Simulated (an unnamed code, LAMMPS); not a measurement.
# Amorphous 64SiO2-25Y2O3-11Al2O3 (mol %) (164 atoms): where an added charge goes, part 3 of 4

Aim: add and remove one electron in amorphous 64SiO2-25Y2O3-11Al2O3 (mol %) (164 atoms), with atoms held and relaxed, and read trapping energy and localisation.

unnamed code; Kohn-Sham DFT, LDA, PAW (set soft_1), plane waves.

The cell: 28 Si, 22 Y, 10 Al and 104 O. The quench rate of 10 K/ps far exceeds what a furnace or splat quench reaches. The starting topology of bonds comes from the classical model. Sampling is at Γ alone, for a cell whose shortest periodic width is 13 Å.

So far. Step 3 (Relaxation): The relaxation converged after 14 steps, 6.07 eV below its start, with a largest force component of 0.034 eV/Å. Step 5 (An extra electron, atoms held): An extra electron, atoms held: the energy stands 8.11 eV above that of the reference, with a moment of 0.57 μB. An odd electron should give 1 μB; this run ended with the carrier shared between both spins.

### 6. An extra electron, atoms relaxed

The atoms now respond to the charge; the energy gained comes from screening by the atoms, from trapping if the charge localises, and from any strain left in the reference.

The input, input.yaml:

```yaml
crystal:
  lattice:
    - [13.26404, 0.0, 0.0]
    - [0.0, 13.26404, 0.0]
    - [0.0, 0.0, 13.26404]
  atoms:
    [... the 164 atom lines of step 4 ...]
total_charge: -1
kpoints:
  mp_grid: { grid: [1, 1, 1] }
hamiltonian:
  xc: lda
  pseudopotentials: { kind: paw, paw: { folder: soft_1 }, xc_functional: pbe }
scf:
  occupations: { method: fermi_dirac, width: 0.01 }
  lower_state_search: "off"
output:
  forces: true
magnetization:
  spin_polarized: true
  initial_magnetization: 1
relax:
  f_tol: 0.05
  max_steps: 90
```

On the command line:

```bash
> dft run input.yaml --threads 8 --pin off --max-ram 15872MiB --backend cpu --events-out ev --progress --plain --runs-dir out
```

Numbers of over 12 decimals in the logs are rounded to 6 here.

What it wrote:

```text
[...]
Crystal: 164 atoms, lattice volume = 2333.606 Å³
Basis set: ecut = 420 eV, 45769 PW (Γ)
Bands: 669, of which v1, the nominal top of the filled ones, is band 505 counted from 1 (504 counted from 0)
Symmetry: 1 space group operations
[...]
k-points: 1
[...]
Starting moments: Σ|m| = 1 μB on 164 of 164 sites
[...]
SCF iter   1: F=—  HF=-162639.253787 eV  |F-HF|=—  |Δ(HF+E_count)|=         —  Δρ=3.93e-2 (↑3.92e-2 ↓3.93e-2)  dr2=2.47e2  dr2_m=5.47e-2  M=1.000 μB ∫|m|=1.060 μB  β_m=1.00  ethr=3.10e-3  ⟨swp⟩=6.0  Hψ=5486  notcnv=0  defer=48
[...]
SCF iter   2: F=—  HF=-162593.184029 eV  |F-HF|=—  |Δ(HF+E_count)|=         —  Δρ=2.35e-2 (↑2.35e-2 ↓2.35e-2)  dr2=1.09e2  dr2_m=3.01e-3  M=1.000 μB ∫|m|=1.069 μB  β_m=0.30  ethr=3.10e-3  ⟨swp⟩=2.0  Hψ=2197  notcnv=0  defer=315
[...]
SCF iter   8: F=—  HF=-162555.905188 eV  |F-HF|=—  |Δ(HF+E_count)|=   8.66e-3  Δρ=5.55e-4 (↑5.07e-4 ↓5.55e-4)  dr2=1.64e-2  dr2_m=2.12e-3  M=0.265 μB ∫|m|=0.296 μB  β_m=0.30  ethr=4.21e-6  ⟨swp⟩=2.5  Hψ=2010  notcnv=0  defer=312
[...]
SCF iter  10: F=—  HF=-162555.911529 eV  |F-HF|=—  |Δ(HF+E_count)|=   4.48e-3  Δρ=1.13e-4 (↑1.13e-4 ↓9.79e-5)  dr2=1.46e-3  dr2_m=1.16e-5  M=0.303 μB ∫|m|=0.316 μB  β_m=0.65  ethr=9.64e-7  ⟨swp⟩=3.5  Hψ=2059  notcnv=0  defer=312
[...]
SCF iter  17: F=-162555.912012 eV  HF=-162555.912009 eV  |F-HF|=3.32e-6  |Δ(HF+E_count)|=   1.16e-5  Δρ=7.87e-6 (↑7.87e-6 ↓6.92e-6)  dr2=8.30e-7  dr2_m=9.52e-7  M=0.481 μB ∫|m|=0.502 μB  β_m=0.98  ethr=8.68e-11  ⟨swp⟩=1.0  Hψ=3752  notcnv=0
SCF iter  18: F=-162555.912033 eV  HF=-162555.912033 eV  |F-HF|=2.46e-7  |Δ(HF+E_count)|=   2.42e-5  Δρ=2.95e-6 (↑2.95e-6 ↓2.89e-6)  dr2=3.86e-7  dr2_m=1.07e-7  M=0.546 μB ∫|m|=0.571 μB  ethr=8.22e-11  ⟨swp⟩=1.0  Hψ=4323  notcnv=0
SCF 1 converged in 18 iterations: F = -162555.912033 eV  dr2 = 3.86e-7
[...]
relax step   1: F+E_penalty+E_count = -162555.91203327 eV  Δ(F+E_penalty+E_count) = +0.000e0 eV  max|allowed force component| = 1.402e-1 eV/Å  Δτ_max = 0.0000 Å  (18 SCF iters, dr2 threshold 6.25e-5 eV, accepted)
[...]
relax step   2: F+E_penalty+E_count = -162555.92477015 eV  Δ(F+E_penalty+E_count) = -1.274e-2 eV  max|allowed force component| = 8.961e-2 eV/Å  Δτ_max = 0.0295 Å  (11 SCF iters, accepted)
[...]
relax step   3: F+E_penalty+E_count = -162555.92835245 eV  Δ(F+E_penalty+E_count) = -3.582e-3 eV  max|allowed force component| = 6.756e-2 eV/Å  Δτ_max = 0.0090 Å  (10 SCF iters, accepted)
[...]
relax step   4: F+E_penalty+E_count = -162555.92236316 eV  Δ(F+E_penalty+E_count) = +5.989e-3 eV  max|allowed force component| = 1.666e-1 eV/Å  Δτ_max = 0.0322 Å  (10 SCF iters, rejected (line search))
[...]
relax step   5: F+E_penalty+E_count = -162555.93116679 eV  Δ(F+E_penalty+E_count) = -2.814e-3 eV  max|allowed force component| = 2.639e-2 eV/Å  Δτ_max = 0.0146 Å  (9 SCF iters, accepted)
SCF converged after 9 iterations
Magnetization: 0.7628 μB (504.8814 up, 504.1186 down)
Absolute magnetization: 0.7991 μB (∫|ρ↑−ρ↓|, with the PAW one-centre terms)
[...]
Per-site moments (μB) at R_I (Å): [(0.000298628, 0.664795), (0.000422267, 0.656341), (0.000226923, 0.659254), (0.000528564, 0.663747), (5.7275400584218875e-5, 0.651612), [...]
Free energy (F): -162555.931167 eV
[...]
Internal energy: -162555.923884 eV  (E = F + TS)
E sigma→0 (E₀):  -162555.927526 eV
Entropy (-TS):   -0.007283 eV (-0.044 meV/atom)
Fermi energy:    8.094721 eV
[...]
Σ components = -162555.931167   (vs F -162555.931167, Δ=0.00e0)
--- Forces (eV/Å), atoms counted from 1 ---
  atom   1  Si     0.00136928    -0.00275233    -0.00771880
  atom   2  Si    -0.00568726     0.00413605    -0.00415461
  atom   3  Si    -0.02286473     0.00662572    -0.00804788
  atom   4  Si     0.01940673    -0.01271062     0.00380221
[...]
atom 164  O      0.00254820     0.00141807     0.00590908
  max |Σ_I F_I| component: 3.13e-4 eV/Å
--- Relaxed structure (5 steps of the walk, 4 accepted, 0 SCFs on fresh bases) ---
  F+E_penalty+E_count = -162555.93116679 eV   max|allowed force component| = 2.639e-2 eV/Å
  atoms:
    - { symbol: Si, position: [0.804234, 0.769802, 0.402256] }
    - { symbol: Si, position: [0.481575, 0.479469, 0.151275] }
    - { symbol: Si, position: [0.013536, 0.094715, 0.064205] }
    - { symbol: Si, position: [0.747308, 0.577554, 0.531033] }
[...]
- { symbol: O, position: [0.649037, 0.796243, 0.579413] }
```

Elapsed: 3.6 min, on 8 threads of AMD EPYC 7B13 (Zen 3), shared host; peak memory 6.6 GiB; 27 min of CPU time.

The relaxation converged after 5 steps, 0.0191 eV below its start, with a largest force component of 0.026 eV/Å.

An extra electron, atoms relaxed: the energy stands 8.10 eV above that of the reference, with a moment of 0.76 μB.

### 7. An extra electron, levels at the relaxed geometry

A single point at the new geometry gives levels and spin density.

input.yaml, the sections that differ from step 6:

```yaml
crystal:
  lattice:
    - [13.26404, 0.0, 0.0]
    - [0.0, 13.26404, 0.0]
    - [0.0, 0.0, 13.26404]
  atoms:
    - { symbol: Si, position: [0.80423, 0.7698, 0.40226] }
    - { symbol: Si, position: [0.48157, 0.47947, 0.15128] }
    - { symbol: Si, position: [0.01354, 0.09471, 0.06421] }
    - { symbol: Si, position: [0.74731, 0.57755, 0.53103] }
    - { symbol: Si, position: [0.17561, 0.76379, 0.21291] }
    - { symbol: Si, position: [0.2912, 0.22581, 0.70652] }
    [... 152 atom lines left out ...]
    - { symbol: O, position: [0.62011, 0.34369, 0.34498] }
    - { symbol: O, position: [0.71974, 0.89811, 0.73764] }
    - { symbol: O, position: [0.88973, 0.74704, 0.31898] }
    - { symbol: O, position: [0.8473, 0.2734, 0.43344] }
    - { symbol: O, position: [0.48893, 0.10933, 0.87876] }
    - { symbol: O, position: [0.64904, 0.79624, 0.57941] }
output:
  forces: true
  stress: true
  populations: true
  dos:
    method: { smearing: { sigma: 0.1 } }
    de: 0.1
    projected: { site_lists: { Al: [Al], O: [O], Si: [Si], "Y": ["Y"] } }
  eigenvalues: true
  write_density: true
  write_potential: true
  volumetric_format: npy
# total_charge, kpoints, hamiltonian, scf, magnetization: as in step 6
# relax: removed
```

What it wrote:

```text
[...]
Crystal: 164 atoms, lattice volume = 2333.606 Å³
Basis set: ecut = 420 eV, 45769 PW (Γ)
Bands: 669, of which v1, the nominal top of the filled ones, is band 505 counted from 1 (504 counted from 0)
Symmetry: 1 space group operations
[...]
k-points: 1
[...]
Starting moments: Σ|m| = 1 μB on 164 of 164 sites
[...]
SCF iter   1: F=—  HF=-162639.139835 eV  |F-HF|=—  |Δ(HF+E_count)|=         —  Δρ=3.93e-2 (↑3.91e-2 ↓3.93e-2)  dr2=2.47e2  dr2_m=5.28e-2  M=1.000 μB ∫|m|=1.059 μB  β_m=1.00  ethr=3.10e-3  ⟨swp⟩=6.0  Hψ=5486  notcnv=0  defer=48
[...]
SCF iter   2: F=—  HF=-162593.123634 eV  |F-HF|=—  |Δ(HF+E_count)|=         —  Δρ=2.35e-2 (↑2.35e-2 ↓2.35e-2)  dr2=1.09e2  dr2_m=6.00e-3  M=0.998 μB ∫|m|=1.068 μB  β_m=0.30  ethr=3.10e-3  ⟨swp⟩=2.5  Hψ=2199  notcnv=0  defer=315
[...]
SCF iter   8: F=—  HF=-162555.922680 eV  |F-HF|=—  |Δ(HF+E_count)|=   6.70e-3  Δρ=5.23e-4 (↑4.81e-4 ↓5.23e-4)  dr2=1.69e-2  dr2_m=1.94e-3  M=0.361 μB ∫|m|=0.391 μB  β_m=0.30  ethr=4.42e-6  ⟨swp⟩=4.5  Hψ=2059  notcnv=0  defer=312
[...]
SCF iter  10: F=—  HF=-162555.929119 eV  |F-HF|=—  |Δ(HF+E_count)|=   4.63e-3  Δρ=1.02e-4 (↑1.02e-4 ↓8.83e-5)  dr2=1.27e-3  dr2_m=2.73e-5  M=0.489 μB ∫|m|=0.507 μB  β_m=0.71  ethr=1.01e-6  ⟨swp⟩=4.0  Hψ=2060  notcnv=0  defer=312
[...]
SCF iter  18: F=-162555.931154 eV  HF=-162555.931154 eV  |F-HF|=3.35e-9  |Δ(HF+E_count)|=   3.95e-8  Δρ=5.30e-7 (↑5.26e-7 ↓5.30e-7)  dr2=3.89e-8  dr2_m=1.17e-9  M=0.763 μB ∫|m|=0.799 μB  β_m=0.82  ethr=9.91e-12  ⟨swp⟩=22.5  Hψ=12710  notcnv=0
SCF iter  19: F=-162555.931154 eV  HF=-162555.931154 eV  |F-HF|=6.46e-9  |Δ(HF+E_count)|=   7.92e-9  Δρ=3.81e-7 (↑3.76e-7 ↓3.81e-7)  dr2=1.32e-8  dr2_m=1.17e-10  M=0.763 μB ∫|m|=0.800 μB  ethr=3.85e-12  ⟨swp⟩=5.0  Hψ=6873  notcnv=0
SCF 1 converged in 19 iterations: F = -162555.931154 eV  dr2 = 1.32e-8
[...]
SCF converged after 19 iterations
Magnetization: 0.7633 μB (504.8816 up, 504.1184 down)
Absolute magnetization: 0.7997 μB (∫|ρ↑−ρ↓|, with the PAW one-centre terms)
[...]
Per-site moments (μB) at R_I (Å): [(0.000298728, 0.664813), (0.000422569, 0.656321), (0.000226981, 0.659213), (0.000528516, 0.663724), (5.729733848930355e-5, 0.651617), [...]
Free energy (F): -162555.931154 eV
[...]
Internal energy: -162555.923881 eV  (E = F + TS)
E sigma→0 (E₀):  -162555.927518 eV
Entropy (-TS):   -0.007273 eV (-0.044 meV/atom)
Fermi energy:    8.094729 eV
[...]
Σ components = -162555.931154   (vs F -162555.931154, Δ=0.00e0)
--- Forces (eV/Å), atoms counted from 1 ---
  atom   1  Si     0.00355164    -0.00361687    -0.00853068
  atom   2  Si    -0.00276398     0.00555686    -0.00474477
  atom   3  Si    -0.02670000     0.01130059    -0.00923620
  atom   4  Si     0.01950825    -0.01200112     0.00570952
[...]
atom 164  O      0.00240264     0.00157412     0.00714249
  max |Σ_I F_I| component: 3.05e-4 eV/Å
--- Stress (GPa, compression-positive) ---
       -5.317504      -0.169791      -0.012774
       -0.169791      -5.664157       1.018698
       -0.012774       1.018698      -3.158256
  P = ⅓ Tr σ = -4.7133 GPa (-47.133 kbar)
--- Band table (eV) ---
[...]
--- Löwdin populations: 164 sites ---
  site symbol       q [e]    m [muB]
     0     Si      2.4027     0.0021
     1     Si      2.3584     0.0028
     2     Si      2.3786     0.0018
[...]
163      O      6.7358     0.0007
  spilling = 0.008952 (of n_electrons = 1009.000000)
```

Run time: 86 s. Hardware: 8 threads; peak memory 6.8 GiB; 11 min of CPU time.

An extra electron, levels at the relaxed geometry: the energy stands 8.10 eV above that of the reference, with a moment of 0.76 μB.

The levels nearest the highest filled one (over half full), pooled over k-points and spins:

```tsv
level less the highest filled one (eV)	occupation
-3.84	1
-3.77	1
-3.77	1
0	0.882
0.0402	0.118
0.644	0
0.692	0
0.696	0
```

Spin density in the ac plane at fractional y = 0.206, with atoms of Si and Y and Al and O within 0.2 Å of it.

Ten even steps from '0' (-0.26 × 1e-3 e/Å³) to '9' (2.13 × 1e-3 e/Å³), each cell a mean:
```
1112222222111351112223333332211112211
2222222222111111112234455544332222222
2222222211111111222234688765432222222
2222222111134111222234688764321012222
1111211111155111222221223343210002221
1111111111111111222211111122110002211
1111111111111111122211111122111012211
1122111111111121122211111222111112221
2222211111221253122211111222103841122
2222221111111111112111111122102741122
2223332111111111111111100111111111122
2222221111111111001111102961111111112
1111111155212211001111112531111111111
1111111122111111111111111122221011111
1111111111111100111014212344432111111
1111111111211000111113113555433222211
1111111111111000112211134555443221111
1111111111111111122222344444433211111
1111111111111111222112233333333211111
2111111111011111222111222233333322222
1111111111111112222211222222223333322
1101111111111111222222222221111233321
5510122221111111122222222221110012211
3311222222111452112222222221111111111
```
Columns run along a (13.3 Å), rows up along c (13.3 Å). Atoms in or near the plane, at fractional coordinates: Si at (0.79, 0.51), Y at (0.56, 0.36), Al at (0.11, 0.47), O at (0.24, 0.47), O at (0.67, 0.50), O at (0.03, 0.05), O at (0.32, 0.82), O at (0.84, 0.62), O at (0.37, 0.00).

### 8. Neutral at the geometry of the electron

The neutral cell at the new geometry gives the energy of that geometry without the charge.

input.yaml, the sections that differ from step 7:

```yaml
crystal:
  lattice:
    - [13.26404, 0.0, 0.0]
    - [0.0, 13.26404, 0.0]
    - [0.0, 0.0, 13.26404]
  atoms:
    [... the 164 atom lines of step 7 ...]
scf:
  occupations: { method: fixed }
output:
  forces: true
  stress: true
  populations: true
  dos:
    method: { smearing: { sigma: 0.1 } }
    de: 0.1
    projected: { site_lists: { Al: [Al], O: [O], Si: [Si], "Y": ["Y"] } }
  eigenvalues: true
# kpoints, hamiltonian: as in step 7
# total_charge: removed
# magnetization: removed
```

What it wrote:

```text
[...]
Crystal: 164 atoms, lattice volume = 2333.606 Å³
Basis set: ecut = 420 eV, 45769 PW (Γ)
Bands: 668, of which v1, the nominal top of the filled ones, is band 504 counted from 1 (503 counted from 0)
Symmetry: 1 space group operations
[...]
k-points: 1
[...]
SCF iter   1: F=—  HF=-162647.864811 eV  |F-HF|=—  |Δ(HF+E_count)|=         —  Δρ=8.00e-2  dr2=2.45e2  ethr=3.10e-3  ⟨swp⟩=5.0  Hψ=2224  notcnv=0  defer=162
[...]
SCF iter  14: F=—  HF=-162564.005823 eV  |F-HF|=—  |Δ(HF+E_count)|=   3.86e-7  Δρ=2.48e-6  dr2=1.74e-7  ethr=8.17e-11  ⟨swp⟩=2.0  Hψ=846  notcnv=0  defer=161
SCF iter  15: F=-162564.005823 eV  HF=-162564.005823 eV  |F-HF|=2.29e-8  |Δ(HF+E_count)|=   6.14e-8  Δρ=1.54e-6  dr2=5.56e-8  ethr=9.92e-12  ⟨swp⟩=19.0  Hψ=4661  notcnv=0
SCF 1 converged in 15 iterations: F = -162564.005823 eV  dr2 = 5.56e-8
[...]
SCF converged after 15 iterations
Free energy (F): -162564.005823 eV
[...]
Internal energy: -162564.005823 eV  (E = F + TS)
E sigma→0 (E₀):  -162564.005823 eV
Fermi energy:    4.303149 eV
[...]
Σ components = -162564.005823   (vs F -162564.005823, Δ=0.00e0)
--- Forces (eV/Å), atoms counted from 1 ---
  atom   1  Si    -0.03096439     0.03814120    -0.00149396
  atom   2  Si    -0.04979846    -0.01368754     0.03024042
  atom   3  Si    -0.00419053    -0.05856423     0.01543270
  atom   4  Si    -0.08494571     0.06124022    -0.08614127
[...]
atom 164  O      0.02799922    -0.02130013     0.04133184
  max |Σ_I F_I| component: 3.78e-4 eV/Å
--- Stress (GPa, compression-positive) ---
       -5.318326      -0.137473      -0.009581
       -0.137473      -5.676212       1.045957
       -0.009581       1.045957      -3.129628
  P = ⅓ Tr σ = -4.7081 GPa (-47.081 kbar)
--- Band table (eV) ---
[...]
--- Löwdin populations: 164 sites ---
  site symbol       q [e]
     0     Si      2.3991
     1     Si      2.3540
     2     Si      2.3750
[...]
163      O      6.7337
  spilling = 0.008916 (of n_electrons = 1008.000000)
```

Run time: 36 s. Hardware: 8 threads; peak memory 3.8 GiB.

Neutral at the geometry of the electron: the energy stands 0.0204 eV above that of the reference.

### 9. An extra hole, atoms held

The electron count changes by one with the atoms held: a vertical process, on a uniform background, with spin and a narrow Fermi–Dirac smearing. Its energy against the neutral cell hangs on the program's zero of potential.

Changes to input.yaml since step 8:

```diff
@@ -6,3 +6,4 @@
   atoms:
-    [... the 164 atom lines of step 7 ...]
+    [... the 164 atom lines of step 4 ...]
+total_charge: 1
 kpoints:
@@ -13,3 +14,4 @@
 scf:
-  occupations: { method: fixed }
+  occupations: { method: fermi_dirac, width: 0.01 }
+  lower_state_search: "off"
 output:
@@ -23 +25,7 @@
   eigenvalues: true
+  write_density: true
+  write_potential: true
+  volumetric_format: npy
+magnetization:
+  spin_polarized: true
+  initial_magnetization: 1
```

What it wrote:

```text
[...]
Crystal: 164 atoms, lattice volume = 2333.606 Å³
Basis set: ecut = 420 eV, 45769 PW (Γ)
Bands: 668, of which v1, the nominal top of the filled ones, is band 504 counted from 1 (503 counted from 0)
Symmetry: 1 space group operations
[...]
k-points: 1
[...]
Starting moments: Σ|m| = 1 μB on 164 of 164 sites
[...]
SCF iter   1: F=—  HF=-162656.062002 eV  |F-HF|=—  |Δ(HF+E_count)|=         —  Δρ=4.16e-2 (↑4.07e-2 ↓4.16e-2)  dr2=2.62e2  dr2_m=4.75e-1  M=1.000 μB ∫|m|=1.073 μB  β_m=1.00  ethr=3.10e-3  ⟨swp⟩=6.0  Hψ=5452  notcnv=0  defer=46
[...]
SCF iter   2: F=—  HF=-162606.974428 eV  |F-HF|=—  |Δ(HF+E_count)|=         —  Δρ=2.61e-2 (↑2.40e-2 ↓2.61e-2)  dr2=1.15e2  dr2_m=5.64e-1  M=0.609 μB ∫|m|=0.763 μB  β_m=0.30  ethr=3.10e-3  ⟨swp⟩=2.0  Hψ=2222  notcnv=0  defer=314
[...]
SCF iter   9: F=—  HF=-162568.240440 eV  |F-HF|=—  |Δ(HF+E_count)|=   3.94e-2  Δρ=3.72e-3 (↑2.71e-3 ↓3.72e-3)  dr2=1.96e0  dr2_m=1.37e-2  M=0.229 μB ∫|m|=0.301 μB  β_m=0.30  ethr=1.07e-4  ⟨swp⟩=2.0  Hψ=1554  notcnv=0  defer=320
[...]
SCF iter  11: F=—  HF=-162568.240227 eV  |F-HF|=—  |Δ(HF+E_count)|=   1.09e-1  Δρ=2.58e-3 (↑1.69e-3 ↓2.58e-3)  dr2=6.04e-1  dr2_m=1.11e-2  M=0.447 μB ∫|m|=0.501 μB  β_m=0.23  ethr=1.07e-4  ⟨swp⟩=3.0  Hψ=1680  notcnv=0  defer=320
[...]
SCF iter  37: F=-162568.190750 eV  HF=-162568.190750 eV  |F-HF|=2.04e-10  |Δ(HF+E_count)|=   2.79e-9  Δρ=4.67e-7 (↑2.14e-7 ↓4.67e-7)  dr2=8.99e-9  dr2_m=1.51e-9  M=0.994 μB ∫|m|=1.095 μB  β_m=0.27  ethr=6.34e-12  ⟨swp⟩=5.0  Hψ=6518  notcnv=0
SCF iter  38: F=-162568.190750 eV  HF=-162568.190750 eV  |F-HF|=4.19e-9  |Δ(HF+E_count)|=   2.91e-9  Δρ=3.87e-7 (↑1.28e-7 ↓3.87e-7)  dr2=8.05e-9  dr2_m=8.63e-10  M=0.994 μB ∫|m|=1.095 μB  ethr=1.00e-12  ⟨swp⟩=4.5  Hψ=5987  notcnv=0
SCF 1 converged in 38 iterations: F = -162568.190750 eV  dr2 = 8.05e-9
[...]
SCF converged after 38 iterations
Magnetization: 0.9938 μB (503.9969 up, 503.0031 down)
Absolute magnetization: 1.0957 μB (∫|ρ↑−ρ↓|, with the PAW one-centre terms)
[...]
Per-site moments (μB) at R_I (Å): [(-3.428212257987728e-6, 0.664858), (-2.455641204331924e-6, 0.656187), (-0.000188885, 0.659145), (-6.81713477203534e-5, 0.663387), (-0.000155845, 0.651576), [...]
Free energy (F): -162568.190750 eV
[...]
Internal energy: -162568.177143 eV  (E = F + TS)
E sigma→0 (E₀):  -162568.183946 eV
Entropy (-TS):   -0.013607 eV (-0.083 meV/atom)
Fermi energy:    4.071045 eV
[...]
Σ components = -162568.190750   (vs F -162568.190750, Δ=0.00e0)
--- Forces (eV/Å), atoms counted from 1 ---
  atom   1  Si    -0.11837712    -0.07207773    -0.00307137
  atom   2  Si     0.04370721     0.04151849    -0.06501301
  atom   3  Si     0.08589249     0.13596042    -0.17153042
  atom   4  Si     0.03582697    -0.00550592     0.00348586
[...]
atom 164  O      0.04725415    -0.03654942    -0.07557989
  max |Σ_I F_I| component: 2.87e-4 eV/Å
--- Stress (GPa, compression-positive) ---
       -4.968978      -0.155007       0.012844
       -0.155007      -5.372455       1.047903
        0.012844       1.047903      -2.815647
  P = ⅓ Tr σ = -4.3857 GPa (-43.857 kbar)
--- Band table (eV) ---
[...]
--- Löwdin populations: 164 sites ---
  site symbol       q [e]    m [muB]
     0     Si      2.3962    -0.0001
     1     Si      2.3507    -0.0000
     2     Si      2.3708    -0.0013
[...]
163      O      6.7177     0.0335
  spilling = 0.008875 (of n_electrons = 1007.000000)
```

The job ended after 2 min (8 threads; peak memory 6.8 GiB).

An extra hole, atoms held: the energy stands 4.16 eV below that of the reference, with a moment of 0.99 μB.

The levels nearest the highest filled one (over half full), pooled over k-points and spins:

```tsv
level less the highest filled one (eV)	occupation
-0.0416	0.997
-0.0216	0.978
-0.012	0.946
0	0.84
0.028	0.243
4.09	0
4.09	0
4.77	0
```

[end of part 3 of 4]

[Logs are printed without paths, hosts, clocks, repeated set-up lines and the standing remarks that a program may print on its own settings, such as how far it seeks lower states.]

[Hosts, paths, dates, database ids (printed as entryN), source tags and the programs' standing remarks are cut or masked in the printed files.]
